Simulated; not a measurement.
# Dielectric response of SiC (110) films, part 2 of 3

Wanted: ε of zincblende SiC (110) by finite fields on slabs, and the band edges against the vacuum where run.

Plane-wave DFT, PBEsol, built-in PAW (the session's first sound run).

So far, gap on the k-mesh (eV): step 10 (relaxing the film, 12 atoms, units 6) 0.420; step 11 (single point on the relaxed film, 12 atoms, units 6) 0.420; step 12 (single point, 12 atoms, units 6, field 0.05 V/Å) 0.395; step 13 (single point, 12 atoms, units 6, field -0.05 V/Å) 0.395.

## (15) Relaxation, 16 atoms, units 8

This step: plane-wave DFT, PBEsol, built-in PAW.

System of this step: SiC (110), 8 units. The cell holds 16 atoms: 8 Si and 8 C. Its edges and angles: a = 3.083 Å, b = 4.360 Å, c = 28.790 Å, α = 90.0°, β = 90.0°, γ = 90.0°. It derives from SiC (zincblende SiC). Vacuum lies along c.

The input, input.yaml:

```yaml
crystal:
  lattice:
    - [3.08298557, 0.0, 0.0]
    - [0.0, 4.36, 0.0]
    - [0.0, 0.0, 28.7904494809]
  atoms:
    - { symbol: Si, position: [0.5, 0.5, 0.3126036641] }
    - { symbol: C, position: [0.0, 0.75, 0.3126036641] }
    - { symbol: Si, position: [0.0, 0.0, 0.3661454744] }
    - { symbol: C, position: [0.5, 0.25, 0.3661454744] }
    - { symbol: Si, position: [0.5, 0.5, 0.4196872846] }
    - { symbol: C, position: [0.0, 0.75, 0.4196872846] }
    - { symbol: Si, position: [0.0, 0.0, 0.4732290949] }
    - { symbol: C, position: [0.5, 0.25, 0.4732290949] }
    - { symbol: Si, position: [0.5, 0.5, 0.5267709051] }
    - { symbol: C, position: [0.0, 0.75, 0.5267709051] }
    - { symbol: Si, position: [0.0, 0.0, 0.5803127154] }
    - { symbol: C, position: [0.5, 0.25, 0.5803127154] }
    - { symbol: Si, position: [0.5, 0.5, 0.6338545256] }
    - { symbol: C, position: [0.0, 0.75, 0.6338545256] }
    - { symbol: Si, position: [0.0, 0.0, 0.6873963359] }
    - { symbol: C, position: [0.5, 0.25, 0.6873963359] }
kpoints:
  mp_grid: { grid: [8, 6, 1] }
hamiltonian:
  xc: pbesol
scf:
  occupations: { method: fixed }
  convergence: { dr2_threshold: 1.0e-09 }
efield:
  axis: 3
  dipole_correction: true
  ramp_position: 0.97
  ramp_width: 0.06
relax:
  f_tol: 0.003
  max_steps: 100
output:
  write_potential: true
  write_density: true
  volumetric_format: npy
```

Started as:

```
> dft run input.yaml --threads 4 --pin off --max-ram 16384MiB --backend cpu --events-out ev --progress --plain --runs-dir out
```

It took 64 s on 4 threads of Arm Neoverse V1, shared host; peak memory 0.86 GiB.

Step by step:

| step | energy less that of the first step (eV) | largest force component (eV/Å) |
| --- | --- | --- |
| 1 | 0.0000 | 2.8462 |
| 2 | -0.9576 | 1.5598 |
| 3 | -1.2624 | 0.3945 |
| 4 | -1.3027 | 0.1461 |
| 5 | -1.3046 | 0.0650 |
| 6 | -1.3050 | 0.0037 |
| 7 | -1.3050 | 0.0005 |

The run keeps the 2 symmetry operations that it works with, so distortions that break them were not tested.

The atoms that moved most (Å):

```
atom     dx      dy      dz  length
Si15  0.000   0.191  -0.255   0.318
 Si1  0.000   0.191   0.255   0.318
 Si3  0.000  -0.024  -0.050   0.055
Si13  0.000  -0.024   0.050   0.055
  C4  0.000  -0.050  -0.010   0.051
 C14  0.000  -0.050   0.010   0.051
 C16  0.000  -0.048  -0.011   0.049
  C2  0.000  -0.048   0.011   0.049
```

The relaxed structure:

```cif
data_structure
_symmetry_space_group_name_H-M 'P 1'
_symmetry_Int_Tables_number 1
_cell_length_a 3.0830
_cell_length_b 4.3600
_cell_length_c 28.7904
_cell_angle_alpha 90.000
_cell_angle_beta 90.000
_cell_angle_gamma 90.000
_cell_volume 387.00
loop_
_atom_site_label
_atom_site_type_symbol
_atom_site_fract_x
_atom_site_fract_y
_atom_site_fract_z
_atom_site_occupancy
Si1 Si 0.50000 0.54374 0.32146 1
C2 C 0.00000 0.73894 0.31298 1
Si3 Si 0.00000 0.99441 0.36442 1
C4 C 0.50000 0.23855 0.36580 1
Si5 Si 0.50000 0.49726 0.42015 1
C6 C 0.00000 0.74741 0.41962 1
Si7 Si 0.00000 0.99491 0.47311 1
C8 C 0.50000 0.24478 0.47322 1
Si9 Si 0.50000 0.49491 0.52689 1
C10 C 0.00000 0.74478 0.52678 1
Si11 Si 0.00000 0.99726 0.57985 1
C12 C 0.50000 0.24741 0.58038 1
Si13 Si 0.50000 0.49441 0.63558 1
C14 C 0.00000 0.73855 0.63420 1
Si15 Si 0.00000 0.04374 0.67854 1
C16 C 0.50000 0.23894 0.68702 1
```

The relaxation took 7 steps and lowered the energy by 1.3 eV; the largest force on the free atoms ends at 5.4e-4 eV/Å.

The gap is 0.33 eV, with the valence edge 5.58 eV and the conduction edge 5.25 eV under the upper vacuum level.

## (16) Single point on the relaxed film, 16 atoms, units 8

The input, input.yaml:

```yaml
crystal:
  lattice:
    - [3.08298557, 0.0, 0.0]
    - [0.0, 4.36, 0.0]
    - [0.0, 0.0, 28.7904494809]
  atoms:
    - { symbol: Si, position: [0.5, 0.5437406686, 0.3214604649] }
    - { symbol: C, position: [0.0, 0.7389386503, 0.3129796854] }
    - { symbol: Si, position: [0.0, -0.0055922604, 0.3644233607] }
    - { symbol: C, position: [0.5, 0.2385481395, 0.3657999055] }
    - { symbol: Si, position: [0.5, 0.4972640015, 0.4201545907] }
    - { symbol: C, position: [0.0, 0.7474085454, 0.4196200251] }
    - { symbol: Si, position: [0.0, -0.0050863265, 0.4731093515] }
    - { symbol: C, position: [0.5, 0.2447785686, 0.4732190962] }
    - { symbol: Si, position: [0.5, 0.4949136802, 0.5268906515] }
    - { symbol: C, position: [0.0, 0.7447785716, 0.5267809062] }
    - { symbol: Si, position: [0.0, -0.002735996, 0.579845412] }
    - { symbol: C, position: [0.5, 0.2474085485, 0.5803799749] }
    - { symbol: Si, position: [0.5, 0.4944077458, 0.6355766392] }
    - { symbol: C, position: [0.0, 0.7385481382, 0.6342000929] }
    - { symbol: Si, position: [0.0, 0.0437406697, 0.678539533] }
    - { symbol: C, position: [0.5, 0.2389386549, 0.6870203103] }
kpoints:
  mp_grid: { grid: [8, 6, 1] }
hamiltonian:
  xc: pbesol
scf:
  occupations: { method: fixed }
  convergence: { dr2_threshold: 1.0e-09 }
efield:
  axis: 3
  dipole_correction: true
  ramp_position: 0.97
  ramp_width: 0.06
output:
  eigenvalues: true
  write_potential: true
  write_density: true
  volumetric_format: npy
```

The job ended after 15 s (4 threads; peak memory 0.92 GiB).

The gap is 0.33 eV, with the valence edge 5.58 eV and the conduction edge 5.25 eV under the upper vacuum level.

## (17) Single point, 16 atoms, units 8, field 0.05 V/Å

Changes to input.yaml since step 16:

```diff
@@ -28,3 +28,3 @@
   occupations: { method: fixed }
-  convergence: { dr2_threshold: 1.0e-09 }
+  convergence: { dr2_threshold: 1.0e-10 }
 efield:
@@ -34,4 +34,4 @@
   ramp_width: 0.06
+  amplitude: 0.05
 output:
-  eigenvalues: true
   write_potential: true
```

Run time: 18 s. Hardware: 4 threads; peak memory 0.91 GiB; 69 s of CPU time.

The dipole is 0.0437 e·Å, and the gap on the mesh 0.277 eV.

## (18) Atoms held, 16 atoms, units 8, field -0.05 V/Å

Changes to input.yaml since step 17:

```diff
@@ -34,3 +34,3 @@
   ramp_width: 0.06
-  amplitude: 0.05
+  amplitude: -0.05
 output:
```

Elapsed: 18 s, on 4 threads; peak memory 0.9 GiB; 68 s of CPU time.

The dipole is -0.0437 e·Å, and the gap on the mesh 0.277 eV.

## (19) Response with the atoms held, 16 atoms, units 8

This step: plane-wave DFT, PBEsol, built-in PAW; response to a field along the normal, atoms held.

Local field over the applied field, running mean. From the potentials at -0.05 and 0.05 V/Å; running mean over 1.541 Å, taken twice. Local field over applied field against z:

| z (Å) | local field over applied field |
| --- | --- |
| 4.5 | 0.999 |
| 5.0 | 0.997 |
| 5.5 | 0.991 |
| 6.0 | 0.975 |
| 6.5 | 0.936 |
| 7.0 | 0.850 |
| 7.5 | 0.704 |
| 8.0 | 0.512 |
| 8.5 | 0.317 |
| 9.0 | 0.171 |
| 9.5 | 0.0958 |
| 10.0 | 0.0803 |
| 10.5 | 0.0907 |
| 11.0 | 0.102 |
| 11.5 | 0.107 |
| 12.0 | 0.107 |
| 12.5 | 0.106 |
| 13.0 | 0.109 |
| 13.5 | 0.114 |
| 14.0 | 0.117 |
| 14.5 | 0.118 |
| 15.0 | 0.116 |
| 15.5 | 0.112 |
| 16.0 | 0.107 |
| 16.5 | 0.106 |
| 17.0 | 0.107 |
| 17.5 | 0.106 |
| 18.0 | 0.0982 |
| 18.5 | 0.0852 |
| 19.0 | 0.0814 |
| 19.5 | 0.119 |
| 20.0 | 0.224 |
| 20.5 | 0.396 |
| 21.0 | 0.596 |
| 21.5 | 0.772 |
| 22.0 | 0.893 |
| 22.5 | 0.956 |
| 23.0 | 0.984 |
| 23.5 | 0.994 |
| 24.0 | 0.998 |
| 24.5 | 0.999 |

The induced dipole is that of a conductor 11.77 Å thick.

## (20) Relaxing in the field, 16 atoms, units 8, field 0.05 V/Å

This step: plane-wave DFT, PBEsol, built-in PAW.

The same pair of relaxations in the field for this thickness.

Changes to input.yaml since step 18:

```diff
@@ -34,3 +34,6 @@
   ramp_width: 0.06
-  amplitude: -0.05
+  amplitude: 0.05
+relax:
+  f_tol: 0.0006
+  max_steps: 70
 output:
```

Run time: 38 s. Hardware: 4 threads; peak memory 0.85 GiB; 2.5 min of CPU time.

No atom moved by 0.005 Å in the relaxation.

The relaxation took 4 steps and lowered the energy by 4.4e-5 eV; the largest force on the free atoms ends at 3.8e-4 eV/Å.

The dipole is 0.0455 e·Å, and the gap on the mesh 0.290 eV.

## (21) Relaxing in the field, 16 atoms, units 8, field -0.05 V/Å

Changes to input.yaml since step 20:

```diff
@@ -34,3 +34,3 @@
   ramp_width: 0.06
-  amplitude: 0.05
+  amplitude: -0.05
 relax:
```

It took 38 s on 4 threads; peak memory 0.84 GiB.

Hardly anything moved in the relaxation; the energy changed by under 0.2 meV an atom.

The relaxation took 4 steps and lowered the energy by 4.4e-5 eV; the largest force on the free atoms ends at 3.8e-4 eV/Å.

The dipole is -0.0455 e·Å, and the gap on the mesh 0.290 eV.

## (22) Response with the atoms relaxed, 16 atoms, units 8

This step: plane-wave DFT, PBEsol, built-in PAW; response to a field along the normal, atoms relaxed.

Local field over the applied field, running mean. From the potentials at -0.05 and 0.05 V/Å; running mean over 1.541 Å, taken twice. Local field over applied field against z:

z (Å), local field over applied field and a bar:
```
        5      0.997 ##############################
        6      0.976 #############################
        7      0.845 #########################
        8      0.505 ###############
        9      0.118 ####
       10      0.021 #
       11      0.107 ###
       12      0.070 ##
       13      0.072 ##
       14      0.092 ###
       15      0.089 ###
       16      0.065 ##
       17      0.077 ##
       18      0.093 ###
       19      0.001 
       20      0.184 #####
       21      0.590 ##################
       22      0.892 ###########################
       23      0.984 ##############################
       24      0.998 ##############################
```

The induced dipole is that of a conductor 12.25 Å thick.

## (23) Relaxing the film, 18 atoms, units 9

This step: plane-wave DFT, PBEsol, built-in PAW.

System of this step: SiC (110), 9 units. The cell holds 18 atoms: 9 Si and 9 C. Cell: a = 3.083 Å, b = 4.360 Å, c = 30.332 Å, α = 90.0°, β = 90.0°, γ = 90.0°. It derives from SiC (zincblende SiC). Vacuum lies along c.

The input, input.yaml:

```yaml
crystal:
  lattice:
    - [3.08298557, 0.0, 0.0]
    - [0.0, 4.36, 0.0]
    - [0.0, 0.0, 30.3319422639]
  atoms:
    - { symbol: Si, position: [0.5, 0.5, 0.296716904] }
    - { symbol: C, position: [0.0, 0.75, 0.296716904] }
    - { symbol: Si, position: [0.0, 0.0, 0.347537678] }
    - { symbol: C, position: [0.5, 0.25, 0.347537678] }
    - { symbol: Si, position: [0.5, 0.5, 0.398358452] }
    - { symbol: C, position: [0.0, 0.75, 0.398358452] }
    - { symbol: Si, position: [0.0, 0.0, 0.449179226] }
    - { symbol: C, position: [0.5, 0.25, 0.449179226] }
    - { symbol: Si, position: [0.5, 0.5, 0.5] }
    - { symbol: C, position: [0.0, 0.75, 0.5] }
    - { symbol: Si, position: [0.0, 0.0, 0.550820774] }
    - { symbol: C, position: [0.5, 0.25, 0.550820774] }
    - { symbol: Si, position: [0.5, 0.5, 0.601641548] }
    - { symbol: C, position: [0.0, 0.75, 0.601641548] }
    - { symbol: Si, position: [0.0, 0.0, 0.652462322] }
    - { symbol: C, position: [0.5, 0.25, 0.652462322] }
    - { symbol: Si, position: [0.5, 0.5, 0.703283096] }
    - { symbol: C, position: [0.0, 0.75, 0.703283096] }
kpoints:
  mp_grid: { grid: [8, 6, 1] }
hamiltonian:
  xc: pbesol
scf:
  occupations: { method: fixed }
  convergence: { dr2_threshold: 1.0e-09 }
efield:
  axis: 3
  dipole_correction: true
  ramp_position: 0.97
  ramp_width: 0.06
relax:
  f_tol: 0.003
  max_steps: 100
output:
  write_potential: true
  write_density: true
  volumetric_format: npy
```

It took 77 s on 4 threads; peak memory 0.94 GiB.

Step by step:

```csv
step,energy less that of the first step (eV),largest force component (eV/Å)
1,0.0000,2.8550
2,-0.9614,1.5636
3,-1.2859,0.3844
4,-1.3064,0.1353
5,-1.3080,0.0155
6,-1.3080,0.0047
7,-1.3080,0.0003
```

Forces are held to the 2 operations that the run works with; a distortion that breaks them can't arise in this run.

The atoms that moved most (Å):

| atom | dx | dy | dz | length |
| --- | --- | --- | --- | --- |
| Si17 | 0.000 | 0.193 | -0.255 | 0.320 |
| Si1 | 0.000 | 0.193 | 0.255 | 0.320 |
| Si15 | 0.000 | -0.022 | 0.049 | 0.054 |
| Si3 | 0.000 | -0.022 | -0.049 | 0.054 |
| C4 | 0.000 | -0.048 | -0.009 | 0.049 |
| C16 | 0.000 | -0.048 | 0.009 | 0.049 |
| C2 | 0.000 | -0.046 | 0.011 | 0.047 |
| C18 | 0.000 | -0.046 | -0.011 | 0.047 |

The relaxation took 7 steps and lowered the energy by 1.3 eV; the largest force on the free atoms ends at 3.1e-4 eV/Å.

The gap is 0.19 eV, with the valence edge 5.51 eV and the conduction edge 5.32 eV under the upper vacuum level.

## (24) Single point on the relaxed film, 18 atoms, units 9

The input, input.yaml:

```yaml
crystal:
  lattice:
    - [3.08298557, 0.0, 0.0]
    - [0.0, 4.36, 0.0]
    - [0.0, 0.0, 30.3319422639]
  atoms:
    - { symbol: Si, position: [0.5, 0.5442376971, 0.3051379133] }
    - { symbol: C, position: [0.0, 0.7393934555, 0.2970686033] }
    - { symbol: Si, position: [0.0, -0.0051580259, 0.3459118266] }
    - { symbol: C, position: [0.5, 0.2390327633, 0.3472428708] }
    - { symbol: Si, position: [0.5, 0.4978683707, 0.3988336713] }
    - { symbol: C, position: [0.0, 0.7480370072, 0.3982784171] }
    - { symbol: Si, position: [0.0, -0.0048781516, 0.4490988058] }
    - { symbol: C, position: [0.5, 0.2451438401, 0.449241079] }
    - { symbol: Si, position: [0.5, 0.4965125471, 0.5000000008] }
    - { symbol: C, position: [0.0, 0.7461335081, 0.4999999999] }
    - { symbol: Si, position: [0.0, -0.0048781473, 0.5509011955] }
    - { symbol: C, position: [0.5, 0.2451438428, 0.5507589203] }
    - { symbol: Si, position: [0.5, 0.4978683755, 0.6011663297] }
    - { symbol: C, position: [0.0, 0.7480370115, 0.601721582] }
    - { symbol: Si, position: [0.0, -0.0051580214, 0.654088174] }
    - { symbol: C, position: [0.5, 0.2390327669, 0.6527571276] }
    - { symbol: Si, position: [0.5, 0.5442376984, 0.6948620867] }
    - { symbol: C, position: [0.0, 0.7393934618, 0.7029313962] }
kpoints:
  mp_grid: { grid: [8, 6, 1] }
hamiltonian:
  xc: pbesol
scf:
  occupations: { method: fixed }
  convergence: { dr2_threshold: 1.0e-09 }
efield:
  axis: 3
  dipole_correction: true
  ramp_position: 0.97
  ramp_width: 0.06
output:
  eigenvalues: true
  write_potential: true
  write_density: true
  volumetric_format: npy
```

Elapsed: 19 s, on 4 threads; peak memory 1 GiB.

The gap is 0.19 eV, with the valence edge 5.51 eV and the conduction edge 5.32 eV under the upper vacuum level.

## (25) Atoms held, 18 atoms, units 9, field 0.05 V/Å

Changes to input.yaml since step 24:

```diff
@@ -30,3 +30,3 @@
   occupations: { method: fixed }
-  convergence: { dr2_threshold: 1.0e-09 }
+  convergence: { dr2_threshold: 1.0e-10 }
 efield:
@@ -36,4 +36,4 @@
   ramp_width: 0.06
+  amplitude: 0.05
 output:
-  eigenvalues: true
   write_potential: true
```

Elapsed: 22 s, on 4 threads; peak memory 1 GiB; 86 s of CPU time.

The dipole is 0.0482 e·Å, and the gap on the mesh 0.170 eV.

## (26) Single point, 18 atoms, units 9, field -0.05 V/Å

Changes to input.yaml since step 25:

```diff
@@ -36,3 +36,3 @@
   ramp_width: 0.06
-  amplitude: 0.05
+  amplitude: -0.05
 output:
```

Wall time 22 s (4 threads); peak memory 1 GiB; 87 s of CPU time.

The dipole is -0.0482 e·Å, and the gap on the mesh 0.170 eV.

## (27) Response with the atoms held, 18 atoms, units 9

This step: plane-wave DFT, PBEsol, built-in PAW; response to a field along the normal, atoms held.

Local field over the applied field, running mean. From the potentials at -0.05 and 0.05 V/Å; running mean over 1.541 Å, taken twice. Local field over applied field against z:

```
z (Å)  local field over applied field
    5                           0.997
    6                           0.975
    7                           0.850
    8                           0.515
    9                           0.176
   10                          0.0869
   11                           0.113
   12                           0.119
   13                           0.122
   14                           0.130
   15                           0.133
   16                           0.132
   17                           0.125
   18                           0.119
   19                           0.117
   20                          0.0941
   21                           0.119
   22                           0.383
   23                           0.760
   24                           0.953
   25                           0.994
   26                           0.999
```

The induced dipole is that of a conductor 12.99 Å thick.

## (28) Relaxing the film, 24 atoms, units 12

This step: plane-wave DFT, PBEsol, built-in PAW.

System of this step: SiC (110), 12 units. The cell holds 24 atoms: 12 Si and 12 C. Cell: a = 3.083 Å, b = 4.360 Å, c = 34.956 Å, α = 90.0°, β = 90.0°, γ = 90.0°. It derives from SiC (zincblende SiC). Vacuum lies along c.

The input, input.yaml:

```yaml
crystal:
  lattice:
    - [3.08298557, 0.0, 0.0]
    - [0.0, 4.36, 0.0]
    - [0.0, 0.0, 34.9564206129]
  atoms:
    - { symbol: Si, position: [0.5, 0.5, 0.2574634314] }
    - { symbol: C, position: [0.0, 0.75, 0.2574634314] }
    - { symbol: Si, position: [0.0, 0.0, 0.3015609893] }
    - { symbol: C, position: [0.5, 0.25, 0.3015609893] }
    - { symbol: Si, position: [0.5, 0.5, 0.3456585472] }
    - { symbol: C, position: [0.0, 0.75, 0.3456585472] }
    - { symbol: Si, position: [0.0, 0.0, 0.3897561052] }
    - { symbol: C, position: [0.5, 0.25, 0.3897561052] }
    - { symbol: Si, position: [0.5, 0.5, 0.4338536631] }
    - { symbol: C, position: [0.0, 0.75, 0.4338536631] }
    - { symbol: Si, position: [0.0, 0.0, 0.477951221] }
    - { symbol: C, position: [0.5, 0.25, 0.477951221] }
    - { symbol: Si, position: [0.5, 0.5, 0.522048779] }
    - { symbol: C, position: [0.0, 0.75, 0.522048779] }
    - { symbol: Si, position: [0.0, 0.0, 0.5661463369] }
    - { symbol: C, position: [0.5, 0.25, 0.5661463369] }
    - { symbol: Si, position: [0.5, 0.5, 0.6102438948] }
    - { symbol: C, position: [0.0, 0.75, 0.6102438948] }
    - { symbol: Si, position: [0.0, 0.0, 0.6543414528] }
    - { symbol: C, position: [0.5, 0.25, 0.6543414528] }
    - { symbol: Si, position: [0.5, 0.5, 0.6984390107] }
    - { symbol: C, position: [0.0, 0.75, 0.6984390107] }
    - { symbol: Si, position: [0.0, 0.0, 0.7425365686] }
    - { symbol: C, position: [0.5, 0.25, 0.7425365686] }
kpoints:
  mp_grid: { grid: [8, 6, 1] }
hamiltonian:
  xc: pbesol
scf:
  occupations: { method: fixed }
  convergence: { dr2_threshold: 1.0e-09 }
efield:
  axis: 3
  dipole_correction: true
  ramp_position: 0.97
  ramp_width: 0.06
relax:
  f_tol: 0.003
  max_steps: 100
output:
  write_potential: true
  write_density: true
  volumetric_format: npy
```

It took 2.2 min on 4 threads; peak memory 1.2 GiB.

The relaxation took 7 steps and lowered the energy by 1.3 eV; the largest force on the free atoms ends at 0.0010 eV/Å.

The gap is 0.30 eV, with the valence edge 5.57 eV and the conduction edge 5.27 eV under the upper vacuum level.

[end of part 2 of 3]

[Logs are printed without paths, hosts, clocks, repeated set-up lines and the standing remarks that a program may print on its own settings, such as how far it seeks lower states.]

[Hosts, paths, dates, database ids (printed as entryN), source tags and the programs' standing remarks are cut or masked in the printed files.]

[Maps of the electrostatic potential energy from the program leave out the sawtooth potential of an applied field or a dipole correction, so their vacuum need not be flat; planar profiles and work functions include it.]
